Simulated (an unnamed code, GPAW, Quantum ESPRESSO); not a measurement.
# Simulated XPS, UPS and emission spectra of ZnCu2SnS4, part 4 of 9

Wanted: projected DOS of ZnCu2SnS4, weighted into photoemission and X-ray emission spectra, at several levels of theory. Spin–orbit coupling is left out of the bands throughout.

unnamed code, Quantum ESPRESSO 7.5 and GPAW 26.7.0; DFT, LDA, plane-wave PAW, default files, scalar-relativistic (the session's first sound run).

So far, gap on the k-mesh (eV): step 2 (self-consistent run, DOS and bands, LDA) 0.182; step 3 (with a Hubbard U, LDA+U) 0.791; step 4 (with PBEsol) 0.229.

## 5. Quantum ESPRESSO: self-consistent run

This step: DFT, LDA, plane waves, ultrasoft GBRV pseudopotentials, scalar-relativistic (Quantum ESPRESSO 7.5).

The main run's cell is run in Quantum ESPRESSO, with other potentials, to see which digits hang on the program.

The input, scf.in:

```
&control
  calculation = 'scf'
  prefix = 'pes'
  outdir = './tmp'
  pseudo_dir = './pp'
  tprnfor = .true.
  tstress = .true.
/
&system
  ibrav = 0
  nat = 8
  ntyp = 4
  ecutwfc = 40.0
  ecutrho = 200.0
  occupations = 'smearing'
  nbnd = 68
  smearing = 'fd'
  degauss = 0.00147
/
&electrons
  conv_thr = 8e-09
  mixing_beta = 0.5
  electron_maxstep = 120
/
ATOMIC_SPECIES
Sn 118.7100 sn_lda_v1.4.uspp.F.UPF
Zn 65.3800 zn_lda_v1.uspp.F.UPF
Cu 63.5460 cu_lda_v1.2.uspp.F.UPF
S 32.0600 s_lda_v1.4.uspp.F.UPF
CELL_PARAMETERS angstrom
 -2.717100000 2.717100000 5.424800000
 2.717100000 -2.717100000 5.424800000
 2.717100000 2.717100000 -5.424800000
ATOMIC_POSITIONS crystal
Sn 0.500000000 0.500000000 0.000000000
Zn 0.250000000 0.750000000 0.500000000
Cu 0.750000000 0.250000000 0.500000000
Cu 0.000000000 0.000000000 0.000000000
S 0.627990000 0.628390000 0.512800000
S 0.884810000 0.372010000 0.000400000
S 0.115590000 0.115190000 0.487200000
S 0.371610000 0.884410000 0.999600000
K_POINTS automatic
6 6 6 0 0 0
```

Launch:

```sh
> OMP_NUM_THREADS=1 mpirun -n 4 pw.x -nk 4 -in scf.in > scf.out
```

Output:

```text
Program PWSCF v.7.5 starts

     This program is part of the open-source Quantum ESPRESSO suite
     for quantum simulation of materials; please cite
         "P. Giannozzi et al., J. Phys.:Condens. Matter 21 395502 (2009);
         "P. Giannozzi et al., J. Phys.:Condens. Matter 29 465901 (2017);
         "P. Giannozzi et al., J. Chem. Phys. 152 154105 (2020);
          URL
     in publications or presentations arising from this work. More details at

     Parallel version (MPI & OpenMP), running on       4 processor cores
     Number of MPI processes:                 4
     Threads/MPI process:                     1

     MPI processes distributed on     1 nodes
     100321 MiB available memory on the printing compute node when the environment starts

     Current dimensions of program PWSCF are:
     Max number of different atomic species (ntypx) = 10
     Max number of k-points (npk) =  40000
     Max angular momentum in pseudopotentials (lmaxx) =  4
     Message from routine setup:
     using ibrav=0 with symmetry is DISCOURAGED, use correct ibrav instead

     K-points division:     npool     =       4
     Subspace diagonalization in iterative solution of the eigenvalue problem:
     a serial algorithm will be used

     G-vector sticks info
     --------------------
     sticks:   dense  smooth     PW     G-vecs:    dense   smooth      PW
     Sum        2371    1905    623                51635    37073    6987

     Using Slab Decomposition

     bravais-lattice index     =            0
     lattice parameter (alat)  =      12.5626  a.u.
     unit-cell volume          =    1081.0644 (a.u.)^3
     number of atoms/cell      =            8
     number of atomic types    =            4
     number of electrons       =        96.00
     number of Kohn-Sham states=           68
     kinetic-energy cutoff     =      40.0000  Ry
     charge density cutoff     =     200.0000  Ry
     scf convergence threshold =      8.0E-09
     mixing beta               =       0.5000
     number of iterations used =            8  plain     mixing
     Exchange-correlation=  SLA  PZ   NOGX NOGC
                           (   1   1   0   0   0   0   0)

     celldm(1)=  12.562589  celldm(2)=   0.000000  celldm(3)=   0.000000
     celldm(4)=   0.000000  celldm(5)=   0.000000  celldm(6)=   0.000000

     crystal axes: (cart. coord. in units of alat)
               a(1) = (  -0.408719   0.408719   0.816025 )
               a(2) = (   0.408719  -0.408719   0.816025 )
               a(3) = (   0.408719   0.408719  -0.816025 )

     reciprocal axes: (cart. coord. in units 2 pi/alat)
               b(1) = ( -0.000000  1.223333  0.612726 )
               b(2) = (  1.223333 -0.000000  0.612726 )
               b(3) = (  1.223333  1.223333  0.000000 )

     PseudoPot. # 1 for Sn read from file:
     ./pp/sn_lda_v1.4.uspp.F.UPF
     Pseudo is Ultrasoft + core correction, Zval = 14.0
     Generated by new atomic code, or converted to UPF format
     Using radial grid of  891 points,  6 beta functions with:
                l(1) =   0
                l(2) =   0
                l(3) =   1
                l(4) =   1
                l(5) =   2
                l(6) =   2
     Q(r) pseudized with  8 coefficients,  rinner =    1.350   1.350   1.350
                                                       1.350   1.350

     PseudoPot. # 2 for Zn read from file:
     ./pp/zn_lda_v1.uspp.F.UPF
     Pseudo is Ultrasoft, Zval = 20.0
     Generated by new atomic code, or converted to UPF format
     Using radial grid of  943 points,  6 beta functions with:
                l(1) =   0
                l(2) =   0
                l(3) =   1
                l(4) =   1
                l(5) =   2
                l(6) =   2
     Q(r) pseudized with  8 coefficients,  rinner =    1.100   1.100   1.100
                                                       1.100   1.100

     PseudoPot. # 3 for Cu read from file:
     ./pp/cu_lda_v1.2.uspp.F.UPF
     Pseudo is Ultrasoft + core correction, Zval = 19.0
     Generated by new atomic code, or converted to UPF format
     Using radial grid of  867 points,  6 beta functions with:
                l(1) =   0
                l(2) =   0
                l(3) =   1
                l(4) =   1
                l(5) =   2
                l(6) =   2
     Q(r) pseudized with  8 coefficients,  rinner =    1.150   1.150   1.150
                                                       1.150   1.150

     PseudoPot. # 4 for S  read from file:
     ./pp/s_lda_v1.4.uspp.F.UPF
     Pseudo is Ultrasoft + core correction, Zval =  6.0
     Generated by new atomic code, or converted to UPF format
     Using radial grid of  907 points,  6 beta functions with:
                l(1) =   0
                l(2) =   0
                l(3) =   1
                l(4) =   1
                l(5) =   2
                l(6) =   2
     Q(r) pseudized with  8 coefficients,  rinner =    1.300   1.300   1.300
                                                       1.300   1.300

     atomic species   valence    mass     pseudopotential
     Sn               14.00   118.71000     Sn( 1.00)
     Zn               20.00    65.38000     Zn( 1.00)
     Cu               19.00    63.54600     Cu( 1.00)
     S                 6.00    32.06000     S ( 1.00)

      4 Sym. Ops. (no inversion) found

   Cartesian axes

     site n.     atom                  positions (alat units)
         1        Sn     tau(   1) = (   0.0000000   0.0000000   0.8160250  )
         2        Zn     tau(   2) = (   0.4087195   0.0000000   0.4080125  )
         3        Cu     tau(   3) = (   0.0000000   0.4087195   0.4080125  )
         4        Cu     tau(   4) = (   0.0000000   0.0000000   0.0000000  )
         5        S      tau(   5) = (   0.2097548   0.2094279   0.6067799  )
         6        S      tau(   6) = (  -0.2094279   0.2097548   1.0252701  )
         7        S      tau(   7) = (   0.1989646   0.1992916  -0.2092451  )
         8        S      tau(   8) = (   0.6181474   0.1989646   0.2092451  )

     number of k points=    36  Fermi-Dirac smearing, width (Ry)=  0.0015
                       cart. coord. in units 2pi/alat
        k(    1) = (   0.0000000   0.0000000   0.0000000), wk =   0.0092593
        k(    2) = (   0.2038888   0.2038888   0.0000000), wk =   0.0370370
        k(    3) = (   0.4077776   0.4077776   0.0000000), wk =   0.0370370
        k(    4) = (  -0.6116665  -0.6116665   0.0000000), wk =   0.0185185
        k(    5) = (   0.2038888  -0.0000000   0.1021211), wk =   0.0740741
        k(    6) = (   0.4077776   0.2038888   0.1021211), wk =   0.0740741
[...]
-117.3089-102.9176-102.8855 -71.9460 -71.9460 -71.9324 -60.8245 -60.7583
[...]
16.9484  16.9886  18.4284  18.6411

          k = 0.2039-0.0000 0.1021 (  4632 PWs)   bands (ev):

  -117.3089-102.9176-102.8855 -71.9460 -71.9460 -71.9324 -60.8245 -60.7583
[...]
17.4506  17.5890  18.1312  18.2907

          k = 0.4078 0.2039 0.1021 (  4621 PWs)   bands (ev):

  -117.3089-102.9176-102.8855 -71.9460 -71.9460 -71.9324 -60.8245 -60.7583
[...]
16.5027  17.3227  17.6723  17.9038

          k = 0.6117 0.4078 0.1021 (  4617 PWs)   bands (ev):

  -117.3089-102.9176-102.8855 -71.9460 -71.9460 -71.9324 -60.8245 -60.7583
[...]
16.8205  17.3308  18.1910  18.5689

          k = 0.4078-0.0000 0.2042 (  4609 PWs)   bands (ev):

  -117.3089-102.9176-102.8855 -71.9460 -71.9460 -71.9324 -60.8245 -60.7583
[...]
16.7371  17.0754  17.2055  17.8132

          k = 0.6117 0.2039 0.2042 (  4610 PWs)   bands (ev):

  -117.3089-102.9176-102.8855 -71.9460 -71.9460 -71.9324 -60.8245 -60.7583
[...]
16.7413  17.0572  17.2897  17.8841

          k = 0.8156 0.4078 0.2042 (  4602 PWs)   bands (ev):

  -117.3089-102.9176-102.8855 -71.9460 -71.9460 -71.9324 -60.8245 -60.7583
[...]
17.5113  17.7167  18.0162  18.1960

          k = 0.2039-0.2039 0.2042 (  4636 PWs)   bands (ev):

  -117.3089-102.9176-102.8855 -71.9460 -71.9460 -71.9324 -60.8245 -60.7583
[...]
17.2303  17.4521  17.6314  18.0610

          k =-0.6117 0.0000-0.3064 (  4632 PWs)   bands (ev):

  -117.3089-102.9176-102.8855 -71.9460 -71.9460 -71.9324 -60.8245 -60.7583
[...]
16.3659  16.7483  16.8748  17.7653

          k =-0.4078 0.2039-0.3064 (  4613 PWs)   bands (ev):

  -117.3089-102.9176-102.8855 -71.9460 -71.9460 -71.9324 -60.8245 -60.7583
[...]
16.8968  17.4241  17.7805  18.0087

          k = 0.4078 0.4078 0.2042 (  4608 PWs)   bands (ev):

  -117.3089-102.9176-102.8855 -71.9460 -71.9460 -71.9324 -60.8245 -60.7583
[...]
16.9417  17.5424  18.0319  18.4372

          k = 0.6117 0.6117 0.2042 (  4624 PWs)   bands (ev):

  -117.3089-102.9176-102.8855 -71.9460 -71.9460 -71.9324 -60.8245 -60.7583
[...]
17.4318  17.6042  18.4076  18.7555

          k = 0.0000 0.0000 0.2042 (  4633 PWs)   bands (ev):

  -117.3089-102.9176-102.8855 -71.9460 -71.9460 -71.9324 -60.8245 -60.7583
[...]
17.7202  17.7202  18.3298  18.5071

          k = 0.6117 0.4078 0.3064 (  4608 PWs)   bands (ev):

[...]
k =-0.0000-0.2039 0.3064 (  4630 PWs)   bands (ev):

[...]
k =-1.2233-0.4078-0.2042 (  4603 PWs)   bands (ev):

[...]
k =-1.0194-0.2039-0.2042 (  4614 PWs)   bands (ev):

[...]
k =-0.0000 0.6117-0.1021 (  4611 PWs)   bands (ev):

[...]
k =-1.0194-0.4078-0.1021 (  4614 PWs)   bands (ev):

[...]
k = 0.0000 0.4078 0.0000 (  4647 PWs)   bands (ev):

[...]
k = 0.2039 0.6117 0.0000 (  4619 PWs)   bands (ev):

[...]
k =-0.8156-0.4078 0.0000 (  4608 PWs)   bands (ev):

[...]
k =-0.0000-0.0000 0.4085 (  4616 PWs)   bands (ev):

[...]
k =-1.2233-0.2039-0.1021 (  4607 PWs)   bands (ev):

[...]
k =-0.0000 0.8156-0.0000 (  4618 PWs)   bands (ev):

[...]
k =-1.0194-0.2039-0.0000 (  4622 PWs)   bands (ev):

  -117.3089-102.9176-102.8855 -71.9460 -71.9460 -71.9325 -60.8245 -60.7583
[...]
17.2911  17.7004  17.9255  17.9680

          k =-1.2233-1.2233-0.6127 (  4672 PWs)   bands (ev):

  -117.3089-102.9176-102.8855 -71.9460 -71.9460 -71.9325 -60.8245 -60.7583
[...]
17.8575  18.6838  18.6838  18.8640

          k = 0.2039 0.4078-0.1021 (  4621 PWs)   bands (ev):

  -117.3089-102.9176-102.8855 -71.9460 -71.9460 -71.9324 -60.8245 -60.7583
[...]
16.4701  17.3921  17.6185  17.9364

          k = 0.4078 0.6117-0.1021 (  4617 PWs)   bands (ev):

  -117.3089-102.9176-102.8855 -71.9460 -71.9460 -71.9324 -60.8245 -60.7583
[...]
16.8055  17.3394  18.2160  18.5614

          k = 0.2039 0.6117-0.2042 (  4610 PWs)   bands (ev):

  -117.3089-102.9176-102.8855 -71.9460 -71.9460 -71.9324 -60.8245 -60.7583
[...]
16.6949  17.1502  17.3146  17.8498

          k = 0.2039-0.4078 0.3064 (  4613 PWs)   bands (ev):

  -117.3089-102.9176-102.8855 -71.9460 -71.9460 -71.9324 -60.8245 -60.7583
[...]
16.9170  17.4458  17.7722  18.0209

          k =-0.4078-1.0194 0.1021 (  4614 PWs)   bands (ev):

  -117.3089-102.9176-102.8855 -71.9460 -71.9460 -71.9324 -60.8245 -60.7583
[...]
13.6147  13.7990  14.0270  14.6128  14.8147  15.0179  16.0521  16.5304
    17.0032  17.2475  17.4386  17.9477

          k = 0.6117 0.2039-0.0000 (  4619 PWs)   bands (ev):

  -117.3089-102.9176-102.8855 -71.9460 -71.9460 -71.9324 -60.8245 -60.7583
   -60.7583 -60.7576 -60.7576 -60.7301 -14.2803 -14.2765 -14.2760 -14.1836
   -14.1770  -6.0530  -5.4769  -5.3703  -5.0933  -0.1578   0.5631   0.6509
     0.7397   0.7593   0.8817   1.8845   2.5681   2.7691   3.1840   3.7928
     3.9016   4.0174   4.2125   4.5934   4.7083   4.7871   5.9189   5.9576
     6.0351   6.2592   6.3763   6.4318   6.5584   7.0015   7.1363   7.3176
     9.3886  10.7719  10.9918  11.7890  11.9432  12.4160  13.1442  13.2075
    13.6289  13.8518  14.3389  14.4453  14.6856  14.8118  15.2527  15.7603
    16.3004  17.2849  17.6536  17.9573

     the Fermi energy is     7.9515 ev

!    total energy              =   -1523.85637974 Ry
     estimated scf accuracy    <          2.1E-09 Ry
     smearing contrib. (-TS)   =      -0.00000171 Ry
     internal energy E=F+TS    =   -1523.85637803 Ry

     The total energy is F=E-TS. E is the sum of the following terms:
     one-electron contribution =   -1305.73255104 Ry
     hartree contribution      =     690.65130139 Ry
     xc contribution           =    -194.21769831 Ry
     ewald contribution        =    -714.55743007 Ry

     convergence has been achieved in  18 iterations

     Forces acting on atoms (cartesian axes, Ry/au):

     atom    1 type  1   force =    -0.00000000    0.00000000    0.00000000
     atom    2 type  2   force =     0.00000000   -0.00000000    0.00000000
     atom    3 type  3   force =     0.00000000    0.00000000   -0.00000000
     atom    4 type  3   force =    -0.00000000   -0.00000000   -0.00000000
     atom    5 type  4   force =     0.00711671    0.02379493   -0.00898910
     atom    6 type  4   force =    -0.02379493    0.00711671    0.00898910
     atom    7 type  4   force =    -0.00711671   -0.02379493   -0.00898910
     atom    8 type  4   force =     0.02379493   -0.00711671    0.00898910

     Total force =     0.052826     Total SCF correction =     0.000043

     Computing stress (Cartesian axis) and pressure

          total   stress  (Ry/bohr**3)                   (kbar)     P=      -40.22
  -0.00027125   0.00000000   0.00000000          -39.90        0.00        0.00
  -0.00000000  -0.00027125  -0.00000000           -0.00      -39.90       -0.00
  -0.00000000  -0.00000000  -0.00027768           -0.00       -0.00      -40.85

     XML data file, charge density, pseudopotentials, collected wavefunctions

     Called by init_run:

     Called by electrons:

     Called by c_bands:

     Called by *egterg:

     Called by h_psi:

     General routines

     Parallel routines

=------------------------------------------------------------------------------=
   JOB DONE.
=------------------------------------------------------------------------------=
```

Numbers from this step:

```
free energy       : -20733.1223 eV
Fermi energy      : 7.951 eV
pressure          : -4.022 GPa
gap on the k-mesh : 0.1813 eV
```

The run ends at a pressure of -4.02 GPa, with forces up to 0.68 eV/Å.

(Continued in part 5 of 9.)

[Logs are printed without paths, hosts, clocks, repeated set-up lines and the standing remarks that a program may print on its own settings, such as how far it seeks lower states.]

[Hosts, paths, dates, database ids (printed as entryN), source tags and the programs' standing remarks are cut or masked in the printed files.]

[Maps of the electrostatic potential energy from the unnamed code leave out the sawtooth potential of an applied field or a dipole correction, so their vacuum need not be flat; work functions include it.]

[Peak lists hold at most the 14 tallest peaks of each spectrum; further lines can be left out.]
